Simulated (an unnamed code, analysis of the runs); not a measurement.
# linear Al chain: one bond drawn out, part 4 of 4

Wanted: the passage from contact to tunnelling in a linear Al chain.

unnamed code; DFT PBEsol, plane waves, PAW; relaxation of a chain's period (the session's first sound run).

So far, conductance of the junction (G₀): step 4 (the open system, stretch of the bond -0.2 Å) 1.97; step 9 (stretch of the bond 1.8 Å) 0.105; step 11 (stretch of the bond 2.5 Å) 0.0118; step 12 (stretch of the bond 3.3 Å) 0.00132; step 13 (stretch of the bond 4.2 Å) 1.2e-4.

### 14. Side by side

Times are for 4 threads of Intel Xeon Platinum 8488C (Sapphire Rapids), shared host. The runs compared:

```tsv
no.	stretch of the bond (Å)	conductance at 300 K (G₀)	time	memory (GiB)
1	-0.2	1.971	12 s	1.7
2	0.3	1.927	12 s	1.7
3	0.7	1.575	13 s	1.7
4	1.2	0.7342	14 s	1.8
5	1.8	0.1048	15 s	1.8
6	2.5	0.01180	15 s	1.8
7	3.3	0.001324	15 s	1.9
8	4.2	1.21e-4	15 s	1.9
```

The runs together. Table of transmission by energy, zero at the Fermi level:

```tsv
energy (eV)	-0.2	0.3	1.2	1.8	3.3	4.2
-2.000	0.999	0.986	0.396	0.0721	0.00127	1.2e-4
-1.790	1.000	0.992	0.411	0.0724	0.00136	1.4e-4
-1.615	0.999	0.998	0.417	0.0672	0.00131	1.3e-4
-1.405	0.984	0.997	0.382	0.0483	9.5e-4	1.0e-4
-1.195	0	0	0	0	0	0
-0.985	0	0	0	0	0	0
-0.810	0	0	0	0	0	0
-0.600	0	0	0	0	0	0
-0.390	0	0	0	0	0	0
-0.215	1.95	1.86	0.251	0.0128	1.2e-4	1.0e-5
-0.005	1.97	1.93	0.760	0.111	0.00140	1.3e-4
0.205	1.95	1.88	0.527	0.0769	0.00112	1.1e-4
0.415	1.93	1.83	0.434	0.0659	0.00106	1.0e-4
0.590	1.92	1.82	0.430	0.0717	0.00126	1.3e-4
0.800	1.92	1.82	0.453	0.0840	0.00165	1.8e-4
1.010	2.61	2.39	0.587	0.133	0.00466	7.3e-4
1.185	2.74	2.56	0.706	0.186	0.00859	0.00152
1.395	2.81	2.65	0.827	0.245	0.0138	0.00268
1.605	2.84	2.70	0.933	0.304	0.0200	0.00424
1.815	2.86	2.73	1.03	0.364	0.0281	0.00649
```

### 15. Fit

This step: exponential fit of the tunnelling conductance (analysis of the runs above).

A straight line through the logarithm tests for exponential decay.

Conductance of the junction against stretch of one bond:

```tsv
stretch of one bond (Å)	conductance of the junction (G₀)
1.800	0.105
2.500	0.0118
3.300	0.00132
4.200	1.2e-4
```

Least-squares line through the logarithm of the conductance of the junction (ln values against stretch of one bond). The fit:

```tsv
slope	intercept	r.m.s. residual	points
-2.806	2.692	0.09044	4
```

By hand, from the two widest gaps: β = ln(0.00132 / 1.2e-4) / 0.9 Å = 2.66 per Å. With G ∝ exp(−2κd), κ = 1.332 Å⁻¹, and a flat barrier of ħ²κ²/2m = 3.81 eV·Å² × κ² = 6.76 eV would give it.

### 16. A varied input: scf.mixing.preconditioner = "kerker_dos"

This step: DFT PBEsol, plane waves, PAW; transmission of a junction in a chain; changed: scf.mixing.preconditioner = "kerker_dos" (unnamed code).

The atoms of the transmission run (1.2 Å) are kept and the input is varied, to see whether the result depends on it.

Contents of input.yaml:

```yaml
crystal:
  lattice:
    - [7.5, 0.0, 0.0]
    - [0.0, 7.5, 0.0]
    - [0.0, 0.0, 32.4963828864]
  atoms:
    - { symbol: Al, position: [0.5, 0.5, 0.0] }
    - { symbol: Al, position: [0.5, 0.5, 0.074082524] }
    - { symbol: Al, position: [0.5, 0.5, 0.148165048] }
    - { symbol: Al, position: [0.5, 0.5, 0.222247572] }
    - { symbol: Al, position: [0.5, 0.5, 0.296330096] }
    - { symbol: Al, position: [0.5, 0.5, 0.37041262] }
    - { symbol: Al, position: [0.5, 0.5, 0.481422331] }
    - { symbol: Al, position: [0.5, 0.5, 0.555504855] }
    - { symbol: Al, position: [0.5, 0.5, 0.62958738] }
    - { symbol: Al, position: [0.5, 0.5, 0.703669904] }
    - { symbol: Al, position: [0.5, 0.5, 0.777752428] }
    - { symbol: Al, position: [0.5, 0.5, 0.851834952] }
    - { symbol: Al, position: [0.5, 0.5, 0.925917476] }
kpoints:
  mp_grid: { grid: [1, 1, 4] }
scf:
  occupations: { method: fermi_dirac, width: 0.05 }
  mixing: { preconditioner: kerker_dos }
hamiltonian:
  xc: pbesol
output:
  transmission:
    e_range: [-2, 2]
    de: 0.035
    kmesh: [1, 1]
    reduced_basis: true
    leads: [[12, 0]]
  dos: { projected: true, e_range: [-4, 3] }
  write_potential: true
  write_density: true
  volumetric_format: npy
```

Run with:

```console
> dft run input.yaml --threads 4 --pin off --max-ram 8192MiB --backend cpu --events-out ev --progress --plain --runs-dir out
```

Numbers of over 12 decimals in the logs are rounded to 6 here.

Output:

```text
[...]
Crystal: 13 atoms, lattice volume = 1827.922 Å³
Basis set: ecut = 420 eV, 35749 PW (Γ)
Bands: 33, of which v1, the nominal top of the filled ones, is band 20 counted from 1 (19 counted from 0)
Symmetry: 16 space group operations
[...]
k-points: 3 of 4
[...]
SCF iter   1: F=—  HF=-6789.732158 eV  |F-HF|=—  |Δ(HF+E_count)|=         —  Δρ=3.71e-3  dr2=7.15e0  ethr=1.77e-3  ⟨swp⟩=10.7  Hψ=585  notcnv=0
[...]
SCF iter  20: F=-6789.552026 eV  HF=-6789.552026 eV  |F-HF|=8.87e-8  |Δ(HF+E_count)|=   3.31e-7  Δρ=4.05e-7  dr2=7.53e-8  ethr=2.56e-10  ⟨swp⟩=5.0  Hψ=235  notcnv=0
SCF 1 converged in 20 iterations: F = -6789.552026 eV  dr2 = 7.53e-8
[...]
transmission: 41 of 246 steps passed
transmission: 82 of 246 steps passed
[...]
transmission: 246 of 246 steps passed
[...]
SCF converged after 20 iterations
Free energy (F): -6789.552026 eV
[...]
Internal energy: -6789.318551 eV  (E = F + TS)
E sigma→0 (E₀):  -6789.435288 eV
Entropy (-TS):   -0.233474 eV (-17.960 meV/atom)
Fermi energy:    -2.553110 eV
[...]
--- Band table (eV) ---
  k-point 0: bands = [... 16 lower, -2.7922, -2.6867, -2.6867, -2.4676, -2.4327, -2.4327, -2.2544, -2.2544, ... 9 higher]
  k-point 1: bands = [... 16 lower, -2.8057, -2.6598, -2.6598, -2.5199, -2.4761, -2.4761, -2.2042, -2.2042, ... 9 higher]
  k-point 2: bands = [... 16 lower, -2.8170, -2.6271, -2.6271, -2.5715, -2.5199, -2.5199, -2.1539, -2.1539, ... 9 higher]
--- Transmission ---
  basis      : 497 plane waves across, 41 finite elements along
  points     : 1, standing for a mesh of 1 x 1
[...]
filled         : 12.4 meV under the level at which it is neutral
    channels       : 2.000000e0 a spin
[...]
junction   : crystal 0 to crystal 0, -1.90 to 28.19 Å
    transmission   : 7.600616e-1 a spin
[...]
conductance    : 1.0114e14 S/m² at 300 K (1.0088e14 on every other energy)
[...]
resistance     : 6.2577e-3 Ω µm² beyond half of each lead's own
```

The job ended after 15 s (4 threads of Intel Xeon Platinum 8488C (Sapphire Rapids), shared host; peak memory 1.7 GiB; 54 s of CPU time).

This step gave:

```
energy at zero smearing                                      : -6789.4353 eV
transmission at the energy nearest the Fermi level, one spin : 0.7601
step of the lead's Hamiltonian                               : 14.1 meV
conductance of the junction                                  : 0.7343 G₀
```

Table of transmission, one spin by energy, zero at the Fermi level:

energy (eV), transmission, one spin and a bar:
```
    -2.00       0.40 ###########
    -1.90       0.40 ###########
    -1.79       0.41 ###########
    -1.69       0.42 ###########
    -1.58       0.42 ###########
    -1.48       0.41 ###########
    -1.37       0.36 ##########
    -1.23       0.00 
    -1.12       0.00 
    -1.02       0.00 
    -0.92       0.00 
    -0.81       0.00 
    -0.70       0.00 
    -0.60       0.00 
    -0.49       0.00 
    -0.39       0.00 
    -0.28       0.11 ###
    -0.18       0.37 ##########
    -0.07       0.72 ###################
    -0.01       0.76 #####################
     0.07       0.69 ###################
     0.17       0.56 ###############
     0.28       0.48 #############
     0.38       0.44 ############
     0.48       0.43 ############
     0.59       0.43 ############
     0.69       0.44 ############
     0.80       0.45 ############
     0.91       0.50 ##############
     1.01       0.59 ################
     1.11       0.66 ##################
     1.22       0.73 ####################
     1.36       0.81 ######################
     1.47       0.86 #######################
     1.57       0.92 #########################
     1.68       0.97 ##########################
     1.78       1.01 ############################
     1.89       1.06 #############################
     1.99       1.11 ##############################
```

It took 15 s against 14 s for the run it varies, and the conductance is 0.734 G₀ against 0.734 G₀.

Side by side:

```tsv
quantity	this run	the run it varies	difference
transmission at the energy nearest the Fermi level, one spin	0.76006	0.76003	3.2e-5
conductance of the junction (G₀)	0.73426	0.73419	7.3e-5
```

### 17. A varied input: kpoints.mp_grid.shift = [0.0, 0.0, 0.5]

This step: DFT PBEsol, plane waves, PAW; transmission of a junction in a chain; changed: kpoints.mp_grid.shift = [0.0, 0.0, 0.5] (unnamed code).

The atoms of the transmission run (1.2 Å) are kept and the input is varied, to see whether the result depends on it.

input.yaml, as its differences from that of step 16:

```diff
@@ -20,6 +20,5 @@
 kpoints:
-  mp_grid: { grid: [1, 1, 4] }
+  mp_grid: { grid: [1, 1, 4], shift: [0.0, 0.0, 0.5] }
 scf:
   occupations: { method: fermi_dirac, width: 0.05 }
-  mixing: { preconditioner: kerker_dos }
 hamiltonian:
```

Output:

```text
[...]
Crystal: 13 atoms, lattice volume = 1827.922 Å³
Basis set: ecut = 420 eV, 35749 PW (Γ)
Bands: 33, of which v1, the nominal top of the filled ones, is band 20 counted from 1 (19 counted from 0)
Symmetry: 16 space group operations
[...]
k-points: 2 of 4
[...]
SCF iter   1: F=—  HF=-6789.732117 eV  |F-HF|=—  |Δ(HF+E_count)|=         —  Δρ=3.72e-3  dr2=7.18e0  ethr=1.77e-3  ⟨swp⟩=17.5  Hψ=401  notcnv=0
[...]
SCF iter  11: F=-6789.552108 eV  HF=-6789.552108 eV  |F-HF|=7.12e-8  |Δ(HF+E_count)|=   4.00e-8  Δρ=8.10e-7  dr2=9.30e-8  ethr=2.56e-10  ⟨swp⟩=4.5  Hψ=236  notcnv=0
SCF 1 converged in 11 iterations: F = -6789.552108 eV  dr2 = 9.30e-8
[...]
transmission: 41 of 246 steps passed
transmission: 82 of 246 steps passed
[...]
transmission: 246 of 246 steps passed
[...]
SCF converged after 11 iterations
Free energy (F): -6789.552108 eV
[...]
Internal energy: -6789.318813 eV  (E = F + TS)
E sigma→0 (E₀):  -6789.435460 eV
Entropy (-TS):   -0.233295 eV (-17.946 meV/atom)
Fermi energy:    -2.553065 eV
[...]
--- Band table (eV) ---
  k-point 0: bands = [... 16 lower, -2.7964, -2.6788, -2.6788, -2.4829, -2.4462, -2.4462, -2.2388, -2.2388, ... 9 higher]
  k-point 1: bands = [... 16 lower, -2.8138, -2.6380, -2.6380, -2.5562, -2.5059, -2.5059, -2.1694, -2.1694, ... 9 higher]
--- Transmission ---
  basis      : 497 plane waves across, 41 finite elements along
  points     : 1, standing for a mesh of 1 x 1
[...]
filled         : 12.5 meV under the level at which it is neutral
    channels       : 2.000000e0 a spin
[...]
junction   : crystal 0 to crystal 0, -1.90 to 28.19 Å
    transmission   : 7.598931e-1 a spin
[...]
conductance    : 1.0111e14 S/m² at 300 K (1.0086e14 on every other energy)
[...]
resistance     : 6.2600e-3 Ω µm² beyond half of each lead's own
```

Wall time 13 s (4 threads); peak memory 1.5 GiB.

Numbers from this step:

```
energy at zero smearing                                      : -6789.4355 eV
transmission at the energy nearest the Fermi level, one spin : 0.7599
step of the lead's Hamiltonian                               : 13.6 meV
conductance of the junction                                  : 0.7340 G₀
```

Transmission, one spin against energy, zero at the Fermi level:

```tsv
energy (eV)	transmission, one spin
-2.000	0.396
-1.895	0.404
-1.790	0.411
-1.685	0.416
-1.615	0.417
-1.510	0.411
-1.405	0.381
-1.300	0.265
-1.195	0
-1.090	0
-0.985	0
-0.915	0
-0.810	0
-0.705	0
-0.600	0
-0.495	0
-0.390	0
-0.285	0.113
-0.215	0.251
-0.110	0.625
-0.005	0.760
0.100	0.644
0.205	0.527
0.310	0.462
0.415	0.434
0.485	0.428
0.590	0.430
0.695	0.439
0.800	0.453
0.905	0.502
1.010	0.587
1.115	0.661
1.185	0.706
1.290	0.769
1.395	0.827
1.500	0.882
1.605	0.933
1.710	0.982
1.815	1.03
1.885	1.06
```

It took 13 s against 14 s for the run it varies, and the conductance is 0.734 G₀ against 0.734 G₀.

The transmission at the energy nearest the Fermi level, one spin, channels at the energy nearest the Fermi level, one spin, step of the lead's Hamiltonian and conductance of the lead as this run defines it stay within 0.2 % plus 0.001 of the run it varies.

### 18. Summary of results

| Quantity | Value |
| --- | --- |
| conductance, bond stretched by -0.2 Å | 1.97 G₀ |
| conductance, bond stretched by 0.3 Å | 1.93 G₀ |
| conductance, bond stretched by 0.7 Å | 1.57 G₀ |
| conductance, bond stretched by 1.2 Å | 0.734 G₀ |
| conductance, bond stretched by 1.8 Å | 0.105 G₀ |
| conductance, bond stretched by 2.5 Å | 0.0118 G₀ |
| conductance, bond stretched by 3.3 Å | 0.00132 G₀ |
| conductance, bond stretched by 4.2 Å | 1.2e-4 G₀ |
| mean slope of −ln G over the 4 widest gaps | 2.81 per Å, one decade in 0.82 Å |

In words: The conductance falls from 1.97 G₀ to 1.2e-4 G₀ as the bond goes from -0.2 to 4.2 Å of stretch. If the last points tunnel through a flat barrier, the slope of 2.81 per Å, fitted over the 4 widest gaps, answers to an apparent barrier of 7.5 eV; this is no work function, since the chain's confinement and orbital character enter. The other bonds were kept at the relaxed length, so the jump to contact of a real chain is absent. Transport is coherent and elastic here: the atoms are frozen, so scattering by vibrations plays no part. One term of the program's error estimate for a conductance, of a junction or of the perfect wire, reaches 12 % in this session. A cell with an odd number of electrons ran without spin; a level of the scatterer near the Fermi level could split if spin were allowed. The lead's cell of one atom keeps the chain straight and evenly spaced; a zigzag or dimerised form may lie lower.

[Logs are printed without paths, hosts, clocks, repeated set-up lines and the standing remarks that a program may print on its own settings, such as how far it seeks lower states.]

[Hosts, paths, dates, database ids (printed as entryN), source tags and the programs' standing remarks are cut or masked in the printed files.]
